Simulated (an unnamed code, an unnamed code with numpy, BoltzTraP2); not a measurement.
# LuAlN2 (invented, alpha-NaFeO2 type): band edges, effective masses and transport, part 3 of 4

Aim: where do the bands of LuAlN2 (invented, alpha-NaFeO2 type) have their extrema, how heavy are electrons and holes, and what Seebeck coefficient follows?

unnamed code; DFT PBE, scalar-relativistic, plane waves, PAW.

So far, gap on the ground-state mesh (eV): step 2 (a first look on a coarse mesh) 1.11; step 3 (relaxing cell and atoms) 0.758; step 4 (relaxing cell and atoms, k-mesh 12×12×12, smearing width 0.02 eV) 0.691; step 7 (k-mesh 12×12×12, smearing width 0.01 eV, other band count) 0.691.

## (8) Boltzmann transport at constant relaxation time

Boltzmann transport with one relaxation time: doping only moves the chemical potential, and τ drops out of the Seebeck and Hall coefficients.

This step: DFT PBE, scalar-relativistic, plane waves, PAW (unnamed code with numpy post-processing).

This step gave:

```yaml
hole_density_of_states_mass_at_300_k: 0.544 m_e, all valleys
electron_density_of_states_mass_at_300_k: 0.81 m_e, all valleys; rough where light
gap_used: 0.691 eV
```

Rigid bands, constant relaxation time; rows that the mesh does not resolve are left out; y agrees with x. Transport, by row, the first 40 of 48 rows:

```
T (K)  doping (cm^-3, + holes)  mu - E_VBM (eV)  S x (uV/K)  S z (uV/K)  sigma/tau x (1/(Ω m s))  sigma/tau z (1/(Ω m s))  kappa_e/tau x (W/(m K s))  kappa_e/tau z (W/(m K s))  S² sigma/tau x (W/(m K² s))  S² sigma/tau z (W/(m K² s))  R_H, B along z (cm³/C)  Lorenz number (1e-8 V²/K²)  conductivity mass (m_e)  minority/majority carriers  mean S with tau ~ 1/DOS (uV/K)
  300                 -1.00e21            1.103       -25.8       -24.2                  7.44e19                  7.64e19                    5.37e14                    5.51e14                      4.97e10                      4.47e10                -0.00567                        2.41                    0.376                    3.00e-21                           -12.7
  300                 -3.00e20           0.8829       -54.4         -53                  2.47e19                  2.65e19                    1.71e14                    1.83e14                      7.29e10                      7.45e10                  -0.019                        2.31                    0.335                    4.90e-17                           -32.3
  300                 -1.00e20           0.7803      -103.6      -102.5                  8.63e18                  9.42e18                    5.52e13                    5.98e13                      9.26e10                      9.89e10                 -0.0569                        2.13                    0.317                    7.80e-15                           -71.7
  300                 -3.00e19           0.7182      -183.6      -182.7                  2.65e18                  2.91e18                    1.55e13                    1.69e13                      8.92e10                      9.70e10                  -0.189                        1.95                    0.309                    2.90e-13                          -143.4
  300                 -1.00e19           0.6803      -270.2      -269.4                  8.89e17                  9.78e17                    5.02e12                    5.47e12                      6.49e10                      7.10e10                  -0.566                        1.88                    0.307                    3.80e-12                          -225.9
  300                 -3.00e18           0.6458        -371      -370.3                  2.67e17                  2.94e17                    1.49e12                    1.62e12                      3.68e10                      4.03e10                   -1.89                        1.85                    0.306                    4.80e-11                          -324.9
  300                 -1.00e18           0.6164      -464.7      -464.1                  8.92e16                  9.82e16                    4.94e11                    5.37e11                      1.93e10                      2.11e10                   -5.65                        1.84                    0.306                    4.40e-10                          -418.1
  300                 -1.00e17           0.5564      -662.8      -662.1                  8.92e15                  9.82e15                    4.93e10                    5.36e10                       3.92e9                       4.31e9                   -56.5                        1.83                    0.306                     4.50e-8                          -615.9
  300                  1.00e17           0.1191         619       606.2                  3.08e15                  1.24e16                    1.81e10                    6.41e10                       1.18e9                       4.54e9                    62.8                        1.81                    0.457                     4.50e-8                           555.3
  300                  1.00e18           0.0588       421.5       408.5                  3.08e16                  1.23e17                    1.82e11                    6.42e11                       5.47e9                      2.05e10                    6.28                        1.81                    0.458                    4.40e-10                           358.2
  300                  3.00e18           0.0287       328.7       315.6                  9.23e16                  3.67e17                    5.47e11                    1.93e12                       9.97e9                      3.66e10                    2.09                        1.83                     0.46                    4.60e-11                           266.4
  300                  1.00e19          -0.0082       231.2       217.7                  3.06e17                  1.20e18                    1.85e12                    6.47e12                      1.64e10                      5.67e10                   0.628                        1.87                    0.467                    3.30e-12                           171.9
  300                  3.00e19           -0.052       151.5         137                  9.12e17                  3.40e18                    5.77e12                    1.95e13                      2.09e10                      6.39e10                    0.21                        1.98                    0.485                    2.00e-13                            98.5
  300                  1.00e20          -0.1291        84.5        68.5                  3.00e18                  9.74e18                    2.05e13                    6.25e13                      2.14e10                      4.57e10                  0.0632                        2.19                    0.538                    3.10e-15                              40
  300                  3.00e20          -0.2522        50.7        32.8                  8.73e18                  2.16e19                    6.35e13                    1.51e14                      2.24e10                      2.32e10                  0.0208                        2.37                    0.649                    8.70e-18                            14.9
  300                  1.00e21           -0.478        34.7        13.8                  2.87e19                  4.12e19                    2.24e14                    3.04e14                      3.45e10                       7.86e9                 0.00601                        2.54                    0.858                    4.20e-22                           -16.2
  600                 -1.00e21            1.097       -51.7       -48.1                  7.38e19                  7.55e19                    1.03e15                    1.04e15                      1.97e11                      1.75e11                -0.00568                        2.32                    0.379                    1.90e-11                           -26.5
  600                 -3.00e20           0.8713      -102.5       -99.9                  2.42e19                  2.59e19                    3.10e14                    3.26e14                      2.55e11                      2.58e11                  -0.019                        2.12                    0.341                     5.00e-9                           -66.8
  600                 -1.00e20           0.7563      -173.3      -171.1                  8.40e18                  9.09e18                    9.92e13                    1.05e14                      2.52e11                      2.66e11                  -0.057                        1.96                    0.327                     1.40e-7                          -130.6
  600                 -3.00e19           0.6716        -267        -265                  2.56e18                  2.78e18                    2.89e13                    3.08e13                      1.83e11                      1.95e11                   -0.19                        1.87                    0.321                     2.40e-6                          -220.3
  600                 -1.00e19           0.6082      -358.6      -356.6                  8.58e17                  9.34e17                    9.52e12                    1.02e13                      1.10e11                      1.19e11                  -0.569                        1.84                    0.319                     2.40e-5                          -310.4
  600                 -3.00e18           0.5436      -461.1      -458.8                  2.58e17                  2.81e17                    2.88e12                    3.16e12                      5.48e10                      5.91e10                    -1.9                        1.87                    0.319                     2.80e-4                          -412.1
  600                 -1.00e18           0.4862        -554      -549.1                  8.62e16                  9.41e16                    1.07e12                    1.40e12                      2.65e10                      2.84e10                   -5.66                        2.21                    0.318                      0.0026                          -502.6
  600                 -1.00e17           0.3768      -644.8      -480.4                  1.11e16                  1.36e16                    1.04e12                    2.86e12                       4.60e9                       3.13e9                   -40.6                        23.1                        -                        0.18                          -460.4
  600                  1.00e17           0.2868       173.9       464.8                  5.49e15                  1.46e16                    1.92e12                    2.67e12                       1.66e8                       3.15e9                   -6.72                        42.5                        -                        0.18                           418.6
  600                  1.00e18           0.1771       512.1       493.5                  3.04e16                  1.04e17                    7.12e11                    1.35e12                       7.98e9                      2.54e10                    6.06                        2.81                    0.514                      0.0025                           444.8
  600                  3.00e18           0.1194       428.5       402.8                  9.05e16                  3.10e17                    1.24e12                    3.11e12                      1.66e10                      5.03e10                    2.09                         1.9                    0.517                     2.80e-4                           354.4
  600                  1.00e19           0.0535       328.3       301.4                  3.01e17                  1.02e18                    3.83e12                    1.00e13                      3.24e10                      9.25e10                   0.629                        1.82                    0.522                     2.30e-5                             254
  600                  3.00e19          -0.0136       239.9       212.2                  8.99e17                  2.94e18                    1.16e13                    2.98e13                      5.18e10                      1.33e11                    0.21                        1.86                    0.535                     2.10e-6                           167.1
  600                  1.00e20          -0.1083         155       125.1                  2.96e18                  8.74e18                    4.04e13                    9.66e13                      7.13e10                      1.37e11                  0.0628                        2.01                    0.576                     1.00e-7                            85.1
  600                  3.00e20          -0.2393        99.8        66.1                  8.76e18                  2.04e19                    1.29e14                    2.55e14                      8.71e10                      8.89e10                  0.0206                        2.26                     0.67                     2.70e-9                              34
  600                  1.00e21           -0.459        74.4        35.3                  2.88e19                  4.02e19                    4.68e14                    6.10e14                      1.59e11                      4.99e10                 0.00631                        2.64                    0.865                    1.20e-11                           -10.9
  900                 -1.00e21            1.087       -76.2       -70.9                  7.31e19                  7.41e19                    1.47e15                    1.45e15                      4.24e11                      3.73e11                -0.00568                        2.22                    0.384                     5.10e-8                           -41.5
  900                 -3.00e20           0.8505      -141.6      -137.6                  2.37e19                  2.51e19                    4.34e14                    4.44e14                      4.76e11                      4.75e11                  -0.019                        2.01                     0.35                     3.60e-6                           -98.1
  900                 -1.00e20           0.7171      -221.3      -217.7                  8.16e18                  8.73e18                    1.41e14                    1.46e14                      4.00e11                      4.14e11                 -0.0571                        1.89                    0.337                     6.00e-5                          -173.1
  900                 -3.00e19           0.6059      -318.8      -314.8                  2.48e18                  2.67e18                    4.25e13                    4.58e13                      2.52e11                      2.64e11                   -0.19                        1.91                    0.333                     8.40e-4                          -267.9
  900                 -1.00e19            0.516        -408        -399                  8.38e17                  9.06e17                    1.71e13                    2.32e13                      1.40e11                      1.44e11                  -0.562                        2.47                     0.33                       0.008                          -352.4
  900                 -3.00e18           0.4265        -475      -421.4                  2.78e17                  3.13e17                    1.45e13                    3.06e13                      6.27e10                      5.56e10                   -1.64                        7.63                        -                       0.078                          -384.5
  900                 -1.00e18           0.3681      -436.4      -269.5                  1.44e17                  1.85e17                    2.16e13                    4.65e13                      2.75e10                      1.34e10                   -2.77                          21                        -                        0.35                          -259.2
  900                 -1.00e17           0.3316        -317       -62.1                  1.06e17                  1.62e17                    2.79e13                    5.23e13                      1.06e10                       6.24e8                   -2.96                        32.2                        -                         0.9                           -77.1
```

Mean of the diagonal. Table of Seebeck coefficient by p-type doping:

```
p-type doping (cm^-3)  300 K (μV/K)  600 K (μV/K)  900 K (μV/K)
               1.0e17           615           271          -186
               1.0e18           417           506            36
               3.0e18           324           420           303
               1.0e19           227           319           361
               3.0e19           147           231           290
               1.0e20          79.1           145           200
               3.0e20          44.7          88.5           134
               1.0e21          27.7          61.3          96.2
```

The density of states has structure finer than the step of the table below, so its rows give means over 0.1 eV, whole bins alone (the curve runs from -1.5 to 2.18 eV). Peaks (eV: height): -1.12: 4.09.

Table of density of states by energy, zero at the valence-band maximum; means over each step:

```
energy (eV)  density of states (states/eV/cell)
       -1.4                                3.08
       -1.3                                3.00
       -1.2                                3.46
       -1.1                                3.64
       -1.0                                1.98
       -0.9                                1.04
       -0.8                               0.784
       -0.7                               0.609
       -0.6                               0.448
       -0.5                               0.238
       -0.4                               0.144
       -0.3                               0.108
       -0.2                              0.0746
       -0.1                              0.0431
        0.0                             0.00915
        0.1                                   0
        0.2                                   0
        0.3                                   0
        0.4                                   0
        0.5                                   0
        0.6                                   0
        0.7                              0.0212
        0.8                              0.0749
        0.9                               0.111
        1.0                               0.144
        1.1                               0.172
        1.2                               0.206
        1.3                               0.236
        1.4                               0.268
        1.5                               0.299
        1.6                               0.338
        1.7                               0.376
        1.8                               0.415
        1.9                               0.462
        2.0                               0.511
        2.1                               0.567
```

The hot, lightly doped rows show conduction by both carriers. Its onset is set by the gap, which a semilocal level does not get right.

Settings: bands on 18×18×18 points, 3246 star functions (5 a point), sums on 120×120×120; no shift of the gap.

The thermal density-of-states mass of electrons, 0.81 mₑ, agrees with 0.80 mₑ from the curvature and the valley count.

Measured cost of this study's runs, whether or not they are used above (unnamed code, PBE, LuAlN2, 4 atoms, cutoff 420 eV), all on 2 threads of AMD EPYC 9R45 (Zen 5), shared host:

| run | k-mesh | dense mesh | runs | wall time |
| --- | --- | --- | --- | --- |
| SCF | 9×9×9 | – | 1 | 1.2 s |
| cell relaxation | 9×9×9 | – | 1 | 8.4 s |
| cell relaxation | 12×12×12 | – | 2 | 8.3 to 13 s each |
| SCF | 12×12×12 | – | 1 | 2.5 s |
| SCF, dense-mesh levels and bands, from a saved state | 12×12×12 | 18×18×18 | 1 | 7.5 s |
| SCF and states at listed k-points, from a saved state | 12×12×12 | – | 1 | 3.4 s |

(Part 3 of 4 ends here.)

[Launcher and loader lines and one remark on files are left out of these logs.]

[Logs are printed without paths, hosts, clocks, repeated set-up lines and the standing remarks that a program may print on its own settings, such as how far it seeks lower states.]

[Hosts, paths, dates, database ids (printed as entryN), source tags and the programs' standing remarks are cut or masked in the printed files.]
